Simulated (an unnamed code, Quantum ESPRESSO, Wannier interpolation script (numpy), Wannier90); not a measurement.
# Berry curvature and Hall response of free-standing triangular Re monolayer, spacing 3.288 A, part 2 of 3

Aim: the intrinsic anomalous Hall and Nernst conductivities of free-standing triangular Re monolayer, spacing 3.288 A, and how far they are converged.

Quantum ESPRESSO and Wannier90; PBE, plane waves, spinors with spin–orbit coupling; Wannier interpolation.

So far. Step 2 (The state with spin–orbit coupling): The run ends ferromagnetic, in the typed pattern. Step 6 (A changed input): The number of functions must equal the number of projections that were written, unless a subset of them is selected.

**7. Wannier90**

Level of this step: PBE plane-wave DFT on spinors with spin-orbit coupling, PseudoDojo norm-conserving fully relativistic potentials; Wannier functions (Wannier90).

The subspace is chosen for smoothness across the zone with the frozen states kept; with no localisation steps the functions are the projections of the trial orbitals on that subspace.

w.win

```
num_wann = 18
num_bands = 81
exclude_bands = 1-8
dis_win_max = 23.09
dis_froz_max = 1.65
dis_num_iter = 40
dis_conv_tol = 1e-7
dis_mix_ratio = 0.8
num_iter = 0
conv_tol = 1e-6
conv_window = 4
num_print_cycles = 50
guiding_centres = true
spinors = true
spn_formatted = true
write_u_matrices = true
begin projections
f=0.000000,0.000000,0.500000:s;p;d
end projections
begin unit_cell_cart
ang
 3.28800000 0.00000000 0.00000000
 -1.64400000 2.84749200 0.00000000
 0.00000000 0.00000000 14.00000000
end unit_cell_cart
begin atoms_frac
Re 0.00000000 0.00000000 0.50000000
end atoms_frac
mp_grid = 5 5 1
begin kpoints
 0.0000000000 0.0000000000 0.0000000000
 0.0000000000 0.2000000000 0.0000000000
 0.0000000000 0.4000000000 0.0000000000
 ... (the rest of the uniform mesh)
end kpoints
```

Run with:

```console
> OMP_NUM_THREADS=1 mpirun -n 2 wannier90.x w > wannier90.out
```

Log:

```text
[excerpt: banners, tables of k-points and intermediate centres left out]
                                    SYSTEM
                                    ------
                              Lattice Vectors (Ang)
                    a_1     3.288000   0.000000   0.000000
                    a_2    -1.644000   2.847492   0.000000
                    a_3     0.000000   0.000000  14.000000
                   Unit Cell Volume:     131.07575  (Ang^3)
                        Reciprocal-Space Vectors (Ang^-1)
                    b_1     1.910944   1.103284  -0.000000
                    b_2     0.000000   2.206568   0.000000
                    b_3     0.000000  -0.000000   0.448799
 *----------------------------------------------------------------------------*
 |   Site       Fractional Coordinate          Cartesian Coordinate (Ang)     |
 +----------------------------------------------------------------------------+
 | re   1   0.00000   0.00000   0.50000   |    0.00000   0.00000   7.00000    |
 *----------------------------------------------------------------------------*
                                ------------
                                K-POINT GRID
                                ------------
[... cut ...]
 Final State
  WF centre and spread    1  (  0.000000,  0.000000,  7.000000 )     2.32223805
  WF centre and spread    2  ( -0.000000,  0.000000,  7.000000 )     2.40547865
  WF centre and spread    3  ( -0.000000, -0.000000,  7.000000 )     3.35420807
  WF centre and spread    4  (  0.000000, -0.000000,  7.000000 )     2.91578006
  WF centre and spread    5  (  0.000000,  0.000000,  7.000000 )     2.81633377
  WF centre and spread    6  ( -0.000000, -0.000000,  7.000000 )     2.92574882
  WF centre and spread    7  (  0.000000, -0.000000,  7.000000 )     2.81634331
  WF centre and spread    8  (  0.000000, -0.000000,  7.000000 )     2.92575447
  WF centre and spread    9  (  0.000000,  0.000000,  7.000000 )     1.15884434
  WF centre and spread   10  (  0.000000,  0.000000,  7.000000 )     1.30070350
  WF centre and spread   11  (  0.000000, -0.000000,  7.000000 )     1.20598637
  WF centre and spread   12  ( -0.000000, -0.000000,  7.000000 )     1.30606793
  WF centre and spread   13  ( -0.000000,  0.000000,  7.000000 )     1.20598645
  WF centre and spread   14  ( -0.000000, -0.000000,  7.000000 )     1.30606812
  WF centre and spread   15  (  0.000000,  0.000000,  7.000000 )     1.05299689
  WF centre and spread   16  (  0.000000,  0.000000,  7.000000 )     1.07387319
  WF centre and spread   17  ( -0.000000, -0.000000,  7.000000 )     1.05299696
  WF centre and spread   18  ( -0.000000, -0.000000,  7.000000 )     1.07387331
  Sum of centres and spreads (  0.000000,  0.000000,126.000000 )    34.21928228
         Spreads (Ang^2)       Omega I      =    20.570717048
        ================       Omega D      =     0.000636806
                               Omega OD     =    13.647928421
    Final Spread (Ang^2)       Omega Total  =    34.219282275
 Writing checkpoint file w.chk... done
 *---------------------------------------------------------------------------*
 |                               PLOTTING                                    |
 *---------------------------------------------------------------------------*
 *===========================================================================*
 *===========================================================================*
 All done: wannier90 exiting
```

Wannier90's subspace iteration was stopped at its cap, which is common practice; the check of the interpolation is the first test of the model.

Numbers from this step:

- gauge-invariant spread: 20.57 Å²
- diagonal spread: 6.37e-4 Å²
- off-diagonal spread: 13.65 Å²
- total spread: 34.22 Å²

**8. Check of the interpolation**

Before any sum the model is held against the path.

w.win

```
(the same file with)
geninterp = true
```

Run with:

```console
> OMP_NUM_THREADS=1 postw90.x w > geninterp.out
```

Log:

```text
[excerpt: banners, tables of k-points and intermediate centres left out]
                                    SYSTEM
                                    ------
                              Lattice Vectors (Ang)
                    a_1     3.288000   0.000000   0.000000
                    a_2    -1.644000   2.847492   0.000000
                    a_3     0.000000   0.000000  14.000000
                   Unit Cell Volume:     131.07575  (Ang^3)
                        Reciprocal-Space Vectors (Ang^-1)
                    b_1     1.910944   1.103284  -0.000000
                    b_2     0.000000   2.206568   0.000000
                    b_3     0.000000  -0.000000   0.448799
 *----------------------------------------------------------------------------*
 |   Site       Fractional Coordinate          Cartesian Coordinate (Ang)     |
 +----------------------------------------------------------------------------+
 | re   1   0.00000   0.00000   0.50000   |    0.00000   0.00000   7.00000    |
 *----------------------------------------------------------------------------*
 *-------------------------------- POSTW90 -----------------------------------*
 |  Number of Wannier Functions               :                18             |
 |  Number of electrons per state             :                 1             |
 |  Scissor shift applied to conduction bands :             0.000             |
 |  Number of valence bands                   :       not defined             |
 |  Fermi energy (eV)                         :             0.000             |
 |  Output verbosity (1=low, 5=high)          :                 1             |
 |  Timing Level (1=low, 5=high)              :                 1             |
 |  Optimisation (0=memory, 3=speed)          :                 3             |
[... cut ...]
 *----------------------------------------------------------------------------*
 *----------------------------------------------------------------------------*
 *------------------------Generic Band Interpolation--------------------------*
 |  Compute Properties at given k-points      :                 T             |
 |  Calculate band gradients                  :                 F             |
 |  Write data into a single file             :                 T             |
 *----------------------------------------------------------------------------*
 *---------------------------------- K-MESH ----------------------------------*
 +----------------------------------------------------------------------------+
 |                    Distance to Nearest-Neighbour Shells                    |
 |                    ------------------------------------                    |
 |          Shell             Distance (Ang^-1)          Multiplicity         |
 |          -----             -----------------          ------------         |
 +----------------------------------------------------------------------------+
 | The b-vectors are chosen automatically                                     |
 | The following shells are used:                       1,  2                 |
 +----------------------------------------------------------------------------+
 |                        Shell   # Nearest-Neighbours                        |
 |                        -----   --------------------                        |
 |                          1               6                                 |
 |                          2               2                                 |
 +----------------------------------------------------------------------------+
 | Completeness relation is fully satisfied [Eq. (B1), PRB 56, 12847 (1997)]  |
 +----------------------------------------------------------------------------+
 |                  b_k Vectors (Ang^-1) and Weights (Ang^2)                  |
 |                  ----------------------------------------                  |
 |            No.         b_k(x)      b_k(y)      b_k(z)        w_b           |
 |            ---        --------------------------------     --------        |
 +----------------------------------------------------------------------------+
 |                           b_k Directions (Ang^-1)                          |
 |                           -----------------------                          |
 |            No.           x           y           z                         |
 |            ---        --------------------------------                     |
 +----------------------------------------------------------------------------+
 Reading restart information from file w.chk :
 written on   at 21:39:11 ... done
 *---------------------------------------------------------------------------*
 |                      Generic Band Interpolation routines                  |
 *---------------------------------------------------------------------------*
 |                                All done.                                  |
 *---------------------------------------------------------------------------*
 All done: postw90 exiting
```

Wannier model against the run's bands. Electronic bands along the path, in eV, zero at the Fermi level; # counts the bands kept:

| point | #4 | #5 | #6 | #7 | #8 | #9 | #10 | #11 |
| --- | --- | --- | --- | --- | --- | --- | --- | --- |
| Γ | -1.23 | -0.48 | -0.45 | -0.39 | 0.43 | 0.45 | 0.63 | 0.86 |
| halfway | -1.43 | -1.26 | -0.62 | -0.11 | 0.16 | 0.39 | 0.96 | 1.22 |
| M | -1.16 | -0.38 | -0.36 | 1.32 | 1.39 | 1.48 | 1.77 | 1.78 |
| halfway | -1.11 | -0.72 | -0.29 | -0.04 | 0.53 | 1.16 | 1.53 | 3.31 |
| K | -1.05 | -1.05 | -0.51 | -0.38 | 0.27 | 0.56 | 1.59 | 3.15 |
| halfway | -1.53 | -1.36 | -0.82 | -0.28 | 0.17 | 0.70 | 1.07 | 1.65 |
| Γ | -1.23 | -0.48 | -0.45 | -0.39 | 0.43 | 0.45 | 0.63 | 0.86 |

The same for DFT:

| point | #4 | #5 | #6 | #7 | #8 | #9 | #10 | #11 |
| --- | --- | --- | --- | --- | --- | --- | --- | --- |
| Γ | -1.23 | -0.48 | -0.45 | -0.39 | 0.43 | 0.45 | 0.63 | 0.86 |
| M | -1.15 | -0.37 | -0.33 | 1.32 | 1.33 | 1.48 | 1.70 | 1.76 |
| K | -1.07 | -1.05 | -0.52 | -0.39 | 0.26 | 0.54 | 1.59 | 3.05 |
| Γ | -1.23 | -0.48 | -0.45 | -0.39 | 0.43 | 0.45 | 0.63 | 0.86 |

Numbers from this step:

```
miss along the path near the Fermi energy, r.m.s.  : 0.0229 eV
miss along the path near the Fermi energy, largest : 0.1729 eV
```

**9. Hall conductivity by postw90**

postw90 sums the same curvature point by point at zero temperature, here on a coarse mesh as a check of size and sign.

w.win

```
(the same file with)
berry = true
berry_task = ahc
berry_kmesh = 55 55 1
berry_curv_adpt_kmesh = 3
berry_curv_adpt_kmesh_thresh = 100
fermi_energy_min = -2.3499
fermi_energy_max = -0.3499
fermi_energy_step = 0.1
```

Run with:

```console
> OMP_NUM_THREADS=1 mpirun -n 2 postw90.x w > ahc.out
```

Log:

```text
[excerpt: banners, tables of k-points and intermediate centres left out]
                                    SYSTEM
                                    ------
                              Lattice Vectors (Ang)
                    a_1     3.288000   0.000000   0.000000
                    a_2    -1.644000   2.847492   0.000000
                    a_3     0.000000   0.000000  14.000000
                   Unit Cell Volume:     131.07575  (Ang^3)
                        Reciprocal-Space Vectors (Ang^-1)
                    b_1     1.910944   1.103284  -0.000000
                    b_2     0.000000   2.206568   0.000000
                    b_3     0.000000  -0.000000   0.448799
 *----------------------------------------------------------------------------*
 |   Site       Fractional Coordinate          Cartesian Coordinate (Ang)     |
 +----------------------------------------------------------------------------+
 | re   1   0.00000   0.00000   0.50000   |    0.00000   0.00000   7.00000    |
 *----------------------------------------------------------------------------*
 *-------------------------------- POSTW90 -----------------------------------*
 |  Number of Wannier Functions               :                18             |
 |  Number of electrons per state             :                 1             |
 |  Scissor shift applied to conduction bands :             0.000             |
 |  Number of valence bands                   :       not defined             |
 |  Fermi energy     :      21 steps from   -2.350 to   -0.350 eV             |
 |  Output verbosity (1=low, 5=high)          :                 1             |
 |  Timing Level (1=low, 5=high)              :                 1             |
 |  Optimisation (0=memory, 3=speed)          :                 3             |
[... cut ...]
 ==========     0.0000     0.0000  -795.5951
 Fermi energy (ev):   -1.3499
  Points triggering refinement:    0( 0.00%)
 AHC (S/cm)       x          y          z
 ==========    -0.0000    -0.0000  -447.4384
 Fermi energy (ev):   -1.2499
  Points triggering refinement:    0( 0.00%)
 AHC (S/cm)       x          y          z
 ==========     0.0000     0.0000  -446.7711
 Fermi energy (ev):   -1.1499
  Points triggering refinement:    0( 0.00%)
 AHC (S/cm)       x          y          z
 ==========     0.0000     0.0000  -933.3742
 Fermi energy (ev):   -1.0499
  Points triggering refinement:    0( 0.00%)
 AHC (S/cm)       x          y          z
 ==========     0.0000     0.0000 -1195.6398
 Fermi energy (ev):   -0.9499
  Points triggering refinement:    0( 0.00%)
 AHC (S/cm)       x          y          z
 ==========     0.0000     0.0000 -1014.4504
 Fermi energy (ev):   -0.8499
  Points triggering refinement:    0( 0.00%)
 AHC (S/cm)       x          y          z
 ==========    -0.0000    -0.0000  -567.6497
 Fermi energy (ev):   -0.7499
  Points triggering refinement:    0( 0.00%)
 AHC (S/cm)       x          y          z
 ==========    -0.0000    -0.0000  -391.6536
 Fermi energy (ev):   -0.6499
  Points triggering refinement:    0( 0.00%)
 AHC (S/cm)       x          y          z
 ==========    -0.0000    -0.0000  -422.2040
 Fermi energy (ev):   -0.5499
  Points triggering refinement:    0( 0.00%)
 AHC (S/cm)       x          y          z
 ==========    -0.0000    -0.0000  -494.9690
 Fermi energy (ev):   -0.4499
  Points triggering refinement:    0( 0.00%)
 AHC (S/cm)       x          y          z
 ==========    -0.0000    -0.0000  -341.5598
 Fermi energy (ev):   -0.3499
  Points triggering refinement:    0( 0.00%)
 AHC (S/cm)       x          y          z
 ==========    -0.0000    -0.0000  -344.5772
 All done: postw90 exiting
```

T = 0 K, mesh [55, 55, 1]. The anomalous Hall conductivity, xy by shift of the Fermi energy, zero at the Fermi energy typed for the model:

| shift of the Fermi energy (eV) | anomalous Hall conductivity, xy (e²/h) |
| --- | --- |
| -1.000 | -0.969 |
| -0.900 | -0.01 |
| -0.800 | 0.743 |
| -0.700 | 2.97 |
| -0.600 | 2.13 |
| -0.500 | 1.96 |
| -0.400 | 0.991 |
| -0.300 | -1.16 |
| -0.200 | -2.3 |
| -0.100 | -2.88 |
| 0.000 | -1.62 |
| 0.100 | -1.61 |
| 0.200 | -3.37 |
| 0.300 | -4.32 |
| 0.400 | -3.67 |
| 0.500 | -2.05 |
| 0.600 | -1.42 |
| 0.700 | -1.53 |
| 0.800 | -1.79 |
| 0.900 | -1.23 |
| 1.000 | -1.25 |

The scan is centred on the Fermi energy typed for the model. At zero temperature and on this coarse mesh it is a rough check: at zero shift it gives -1.617 against -1.772 from the script's dense sum.

[end of part 2 of 3]

[Logs and program files are shortened in this print: banners, set-up blocks, solver, clock and traceback lines can be left out without a mark of their own.]

[Logs are printed without paths, hosts, clocks, repeated set-up lines and the standing remarks that a program may print on its own settings, such as how far it seeks lower states.]

[Hosts, paths, dates, database ids (printed as entryN), source tags and the programs' standing remarks are cut or masked in the printed files.]

[Where a cell is said to come from a database of computed structures, the database is the Materials Project.]

[Lattice constants of own cells that a recipe calls measured were typed without a cited source.]

[This study's Quantum ESPRESSO runs used version 7.5.]
